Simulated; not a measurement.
# B on Ir(111): change of the work function, part 4 of 4

Wanted: Δφ(θ) for B/Ir(111), starting from the fcc site.

Plane-wave DFT, PBE, built-in PAW.

So far, work function, upper face (eV): step 2 (the clean slab) 5.49; step 3 (37 atoms, coverage 0.111 ML, cell 3x3) 5.44; step 4 (17 atoms, coverage 0.25 ML, cell 2x2) 5.40.

**5. Adsorbate added, k-mesh 6×6×1, coverage 0.5 ML**

System of this step: BIr8 (B/Ir(111)). The cell holds 18 atoms: 16 Ir and 2 B. Its edges and angles: a = 5.431 Å, b = 5.431 Å, c = 26.342 Å, α = 90.0°, β = 90.0°, γ = 60.0°. Vacuum lies along c.

Another coverage, to see how the dipoles act on each other as their distance changes.

File input.yaml:

```yaml
crystal:
  lattice:
    - [5.4305800796, 0.0, 0.0]
    - [2.7152900398, 4.7030203062, 0.0]
    - [0.0, 0.0, 26.3420946011]
  atoms:
    - { symbol: Ir, position: [0.0, 0.0, 0.3416584799] }
    - { symbol: Ir, position: [0.1666666667, 0.1666666667, 0.4258213025] }
    - { symbol: Ir, position: [0.3333333333, 0.3333333333, 0.5098861489] }
    - { symbol: Ir, position: [0.0, 0.0, 0.5935474425] }
    - { symbol: Ir, position: [0.0, 0.5, 0.3416584799] }
    - { symbol: Ir, position: [0.1666666667, 0.6666666667, 0.4258213025] }
    - { symbol: Ir, position: [0.3333333333, 0.8333333333, 0.5098861489] }
    - { symbol: Ir, position: [0.0, 0.5, 0.5935474425] }
    - { symbol: Ir, position: [0.5, 0.0, 0.3416584799] }
    - { symbol: Ir, position: [0.6666666667, 0.1666666667, 0.4258213025] }
    - { symbol: Ir, position: [0.8333333333, 0.3333333333, 0.5098861489] }
    - { symbol: Ir, position: [0.5, 0.0, 0.5935474425] }
    - { symbol: Ir, position: [0.5, 0.5, 0.3416584799] }
    - { symbol: Ir, position: [0.6666666667, 0.6666666667, 0.4258213025] }
    - { symbol: Ir, position: [0.8333333333, 0.8333333333, 0.5098861489] }
    - { symbol: Ir, position: [0.5, 0.5, 0.5935474425] }
    - { symbol: B, position: [0.1666666667, 0.1666666667, 0.6583415201] }
    - { symbol: B, position: [0.6666666667, 0.1666666667, 0.6583415201] }
kpoints:
  mp_grid: { grid: [6, 6, 1] }
hamiltonian:
  xc: pbe
scf:
  occupations: { method: fermi_dirac, width: 0.1 }
  convergence: { dr2_threshold: 1.0e-08 }
efield:
  axis: 3
  dipole_correction: true
  ramp_position: 0.97
  ramp_width: 0.06
relax:
  f_tol: 0.02
  max_steps: 60
  constraints: [{ sites: [0, 1, 4, 5, 8, 9, 12, 13] }]
output:
  dos: { projected: true, e_range: [-8, 4] }
  write_potential: true
  write_density: true
  volumetric_format: npy
  elf: true
```

Started as:

```console
> dft run input.yaml --threads 4 --pin off --max-ram 16384MiB --backend cpu --events-out ev --progress --plain --runs-dir out
```

Numbers of over 12 decimals in the logs are rounded to 6 here.

The log of the run:

```text
[...]
Crystal: 18 atoms, lattice volume = 672.780 Å³
Basis set: ecut = 420 eV, 13091 PW (Γ), exchange–correlation on 80×80×360 points (8 copies of the dense FFT grid, shifted against one another)
Bands: 167, of which v1, the nominal top of the filled ones, is band 139 counted from 1 (138 counted from 0)
Symmetry: 4 space group operations
[...]
- { symbol: Ir, position: [0.500000, 0.5, 0.341658] }
    - { symbol: Ir, position: [0.666667, 0.6666666667, 0.4258213025] }
    - { symbol: Ir, position: [0.830748, 0.838505, 0.510283] }
    - { symbol: Ir, position: [0.517197, 0.465607, 0.595218] }
    - { symbol: B, position: [0.168807, 0.162386, 0.646868] }
    - { symbol: B, position: [0.668807, 0.162386, 0.646868] }
[key lines of the parts left out:]
SCF converged after 7 iterations
Free energy (F): -191269.160956 eV
Fermi energy:    5.441079 eV
Dipole field:    D = 0.013133 V/Å  (p = 0.048830 e·Å, saw-weighted, corrected)
Work function:   Φ+ = 5.1346 eV   Φ− = 5.4806 eV
```

Wall time 5 min (4 threads of Arm Neoverse V1, shared host); peak memory 3.1 GiB.

Step by step:

```csv
step,energy less that of the first step (eV),largest force component (eV/Å)
1,0.0000,2.8792
2,-1.6666,1.3709
3,-1.8576,0.8487
4,-1.9195,0.4297
5,-1.9361,0.1065
6,-1.9375,0.0070
```

Forces are held to the 4 operations that the run works with; a distortion that breaks them can't arise in this run.

The atoms that moved most (Å):

```csv
atom,dx,dy,dz,length
Ir4,0.000,-0.262,0.255,0.365
Ir12,0.000,-0.262,0.255,0.365
B18,0.000,-0.020,-0.302,0.303
B17,0.000,-0.020,-0.302,0.303
Ir16,0.000,-0.162,0.044,0.168
Ir8,0.000,-0.162,0.044,0.168
Ir7,0.000,0.024,0.010,0.026
Ir15,0.000,0.024,0.010,0.026
```

Final coordinates:

```
Ir B
1.0
     5.43058    0.00000    0.00000
     2.71529    4.70302    0.00000
     0.00000    0.00000   26.34209
Ir B
16 2
Direct
  0.00000 0.00000 0.34166
  0.16667 0.16667 0.42582
  0.33233 0.33533 0.50922
  0.02786 0.94428 0.60321
  0.00000 0.50000 0.34166
  0.16667 0.66667 0.42582
  0.33075 0.83850 0.51028
  0.01720 0.46561 0.59522
  0.50000 0.00000 0.34166
  0.66667 0.16667 0.42582
  0.83233 0.33533 0.50922
  0.52786 0.94428 0.60321
  0.50000 0.50000 0.34166
  0.66667 0.66667 0.42582
  0.83075 0.83850 0.51028
  0.51720 0.46561 0.59522
  0.16881 0.16239 0.64687
  0.66881 0.16239 0.64687
```

The relaxation took 6 steps and lowered the energy by 1.9 eV; the largest force on the free atoms ends at 0.0070 eV/Å.

The covered face has 5.13 eV, -0.35 eV against the clean one; the bare back face has moved by -0.01 eV, a measure of how thin the slab is.

**6. The covered slab, k-mesh 12×12×1, coverage 1 ML**

System of this step: BIr4 (B/Ir(111)). The cell holds 5 atoms: 4 Ir and 1 B. Its edges and angles: a = 2.715 Å, b = 2.715 Å, c = 26.342 Å, α = 90.0°, β = 90.0°, γ = 60.0°. Vacuum lies along c.

Another coverage, to see how the dipoles act on each other as their distance changes.

input.yaml, the sections that differ from step 5:

```yaml
crystal:
  lattice:
    - [2.7152900398, 0.0, 0.0]
    - [1.3576450199, 2.3515101531, 0.0]
    - [0.0, 0.0, 26.3420946011]
  atoms:
    - { symbol: Ir, position: [0.0, 0.0, 0.3416584799] }
    - { symbol: Ir, position: [0.3333333333, 0.3333333333, 0.4258213025] }
    - { symbol: Ir, position: [0.6666666667, 0.6666666667, 0.5098861489] }
    - { symbol: Ir, position: [0.0, 0.0, 0.5935474425] }
    - { symbol: B, position: [0.3333333333, 0.3333333333, 0.6583415201] }
kpoints:
  mp_grid: { grid: [12, 12, 1] }
relax:
  f_tol: 0.02
  max_steps: 60
  constraints: [{ sites: [0, 1] }]
output:
  write_potential: true
  write_density: true
  volumetric_format: npy
# hamiltonian, scf, efield: as in step 5
```

The log of the run:

```text
[...]
Crystal: 5 atoms, lattice volume = 168.195 Å³
Basis set: ecut = 420 eV, 3311 PW (Γ), exchange–correlation on 40×40×360 points (8 copies of the dense FFT grid, shifted against one another)
Bands: 43, of which v1, the nominal top of the filled ones, is band 36 counted from 1 (35 counted from 0)
Symmetry: 6 space group operations
[...]
--- Relaxed structure (5 steps of the walk, 5 accepted, 0 SCFs on fresh bases) ---
  F+E_penalty+E_count = -47894.36197084 eV   max|allowed force component| = 9.664e-3 eV/Å
  atoms:
[...]
- { symbol: Ir, position: [0.333333, 0.333333, 0.4258213025] }
    - { symbol: Ir, position: [0.666667, 0.666667, 0.509203] }
[...]
- { symbol: B, position: [0.333333, 0.333333, 0.651547] }
[key lines of the parts left out:]
SCF converged after 10 iterations
Free energy (F): -47894.361971 eV
Fermi energy:    6.049702 eV
Dipole field:    D = 0.034521 V/Å  (p = 0.032087 e·Å, saw-weighted, corrected)
Work function:   Φ+ = 4.5422 eV   Φ− = 5.4515 eV
```

Run time: 21 s. Hardware: 4 threads; peak memory 0.5 GiB; 81 s of CPU time.

Relaxation path:

```csv
step,energy less that of the first step (eV),largest force component (eV/Å)
1,0.0000,3.0819
2,-0.4323,1.4277
3,-0.5346,0.9806
4,-0.5677,0.2270
5,-0.5718,0.0097
```

The run keeps the 6 symmetry operations that it works with, so distortions that break them were not tested.

The atoms that moved most (Å):

```csv
atom,dx,dy,dz,length
Ir4,0.000,0.000,0.204,0.204
B5,0.000,0.000,-0.179,0.179
Ir3,0.000,0.000,-0.018,0.018
```

Final coordinates:

```xyz
5
Lattice="2.7153 0.0000 0.0000 1.3576 2.3515 0.0000 0.0000 0.0000 26.3421" Properties=species:S:1:pos:R:3
Ir    0.0000    0.0000    9.0000
Ir    1.3576    0.7838   11.2170
Ir    2.7153    1.5677   13.4135
Ir    0.0000    0.0000   15.8390
B     1.3576    0.7838   17.1631
```

The relaxation took 5 steps and lowered the energy by 0.57 eV; the largest force on the free atoms ends at 0.0097 eV/Å.

The covered face has 4.54 eV, -0.94 eV against the clean one; the bare back face has moved by -0.04 eV, a measure of how thin the slab is.

**7. Work function against coverage**

This step: plane-wave DFT, PBE, built-in PAW; work function against coverage.

The runs are now put side by side.

This step gave:

| Property | Result |
| --- | --- |
| work function of the clean face | 5.486 eV |
| largest change of the work function | -0.9443 eV |

The work function of the covered face by coverage:

```csv
coverage (adsorbates/nm²),work function of the covered face (eV)
0.00,5.49
1.74,5.44
3.92,5.40
7.83,5.13
15.66,4.54
```

The dipole per adsorbate comes from the change of the cell's dipole. Coverage, by row:

```csv
coverage (1/nm²),coverage (ML),work function (eV),change (eV),"dipole per adsorbate, positive end outwards (debye)",mean height of the added atoms over the highest substrate atom (Å)
1.74,0.1111,5.441,-0.04524,0.076,1.187
3.915,0.25,5.404,-0.08291,0.054,1.218
7.831,0.5,5.135,-0.3518,0.115,1.15
15.66,1,4.542,-0.9443,0.153,1.324
```

**8. Results**

```yaml
work_function_of_the_clean_face: 5.49 eV
work_function_at_0p11_ml: 5.44 eV
work_function_at_0p25_ml: 5.40 eV
work_function_at_0p5_ml: 5.13 eV
work_function_at_1_ml: 4.54 eV
dipole_per_adsorbate_at_0p11_ml_positive_end_outwards: 0.08 D
```

What this shows: At the lowest coverage B changes the work function of Ir(111) by under 0.15 eV, within the error of so thin a slab; the largest change, -0.94 eV, comes at higher coverage. The slab has 4 layers, at the tabulated experimental lattice constant, one starting site was run, and quantum-size effects of a slab this thin can reach one or two tenths of an eV.

[Logs are printed without paths, hosts, clocks, repeated set-up lines and the standing remarks that a program may print on its own settings, such as how far it seeks lower states.]

[Hosts, paths, dates, database ids (printed as entryN), source tags and the programs' standing remarks are cut or masked in the printed files.]

[Maps of the electrostatic potential energy from the program leave out the sawtooth potential of an applied field or a dipole correction, so their vacuum need not be flat; planar profiles and work functions include it.]
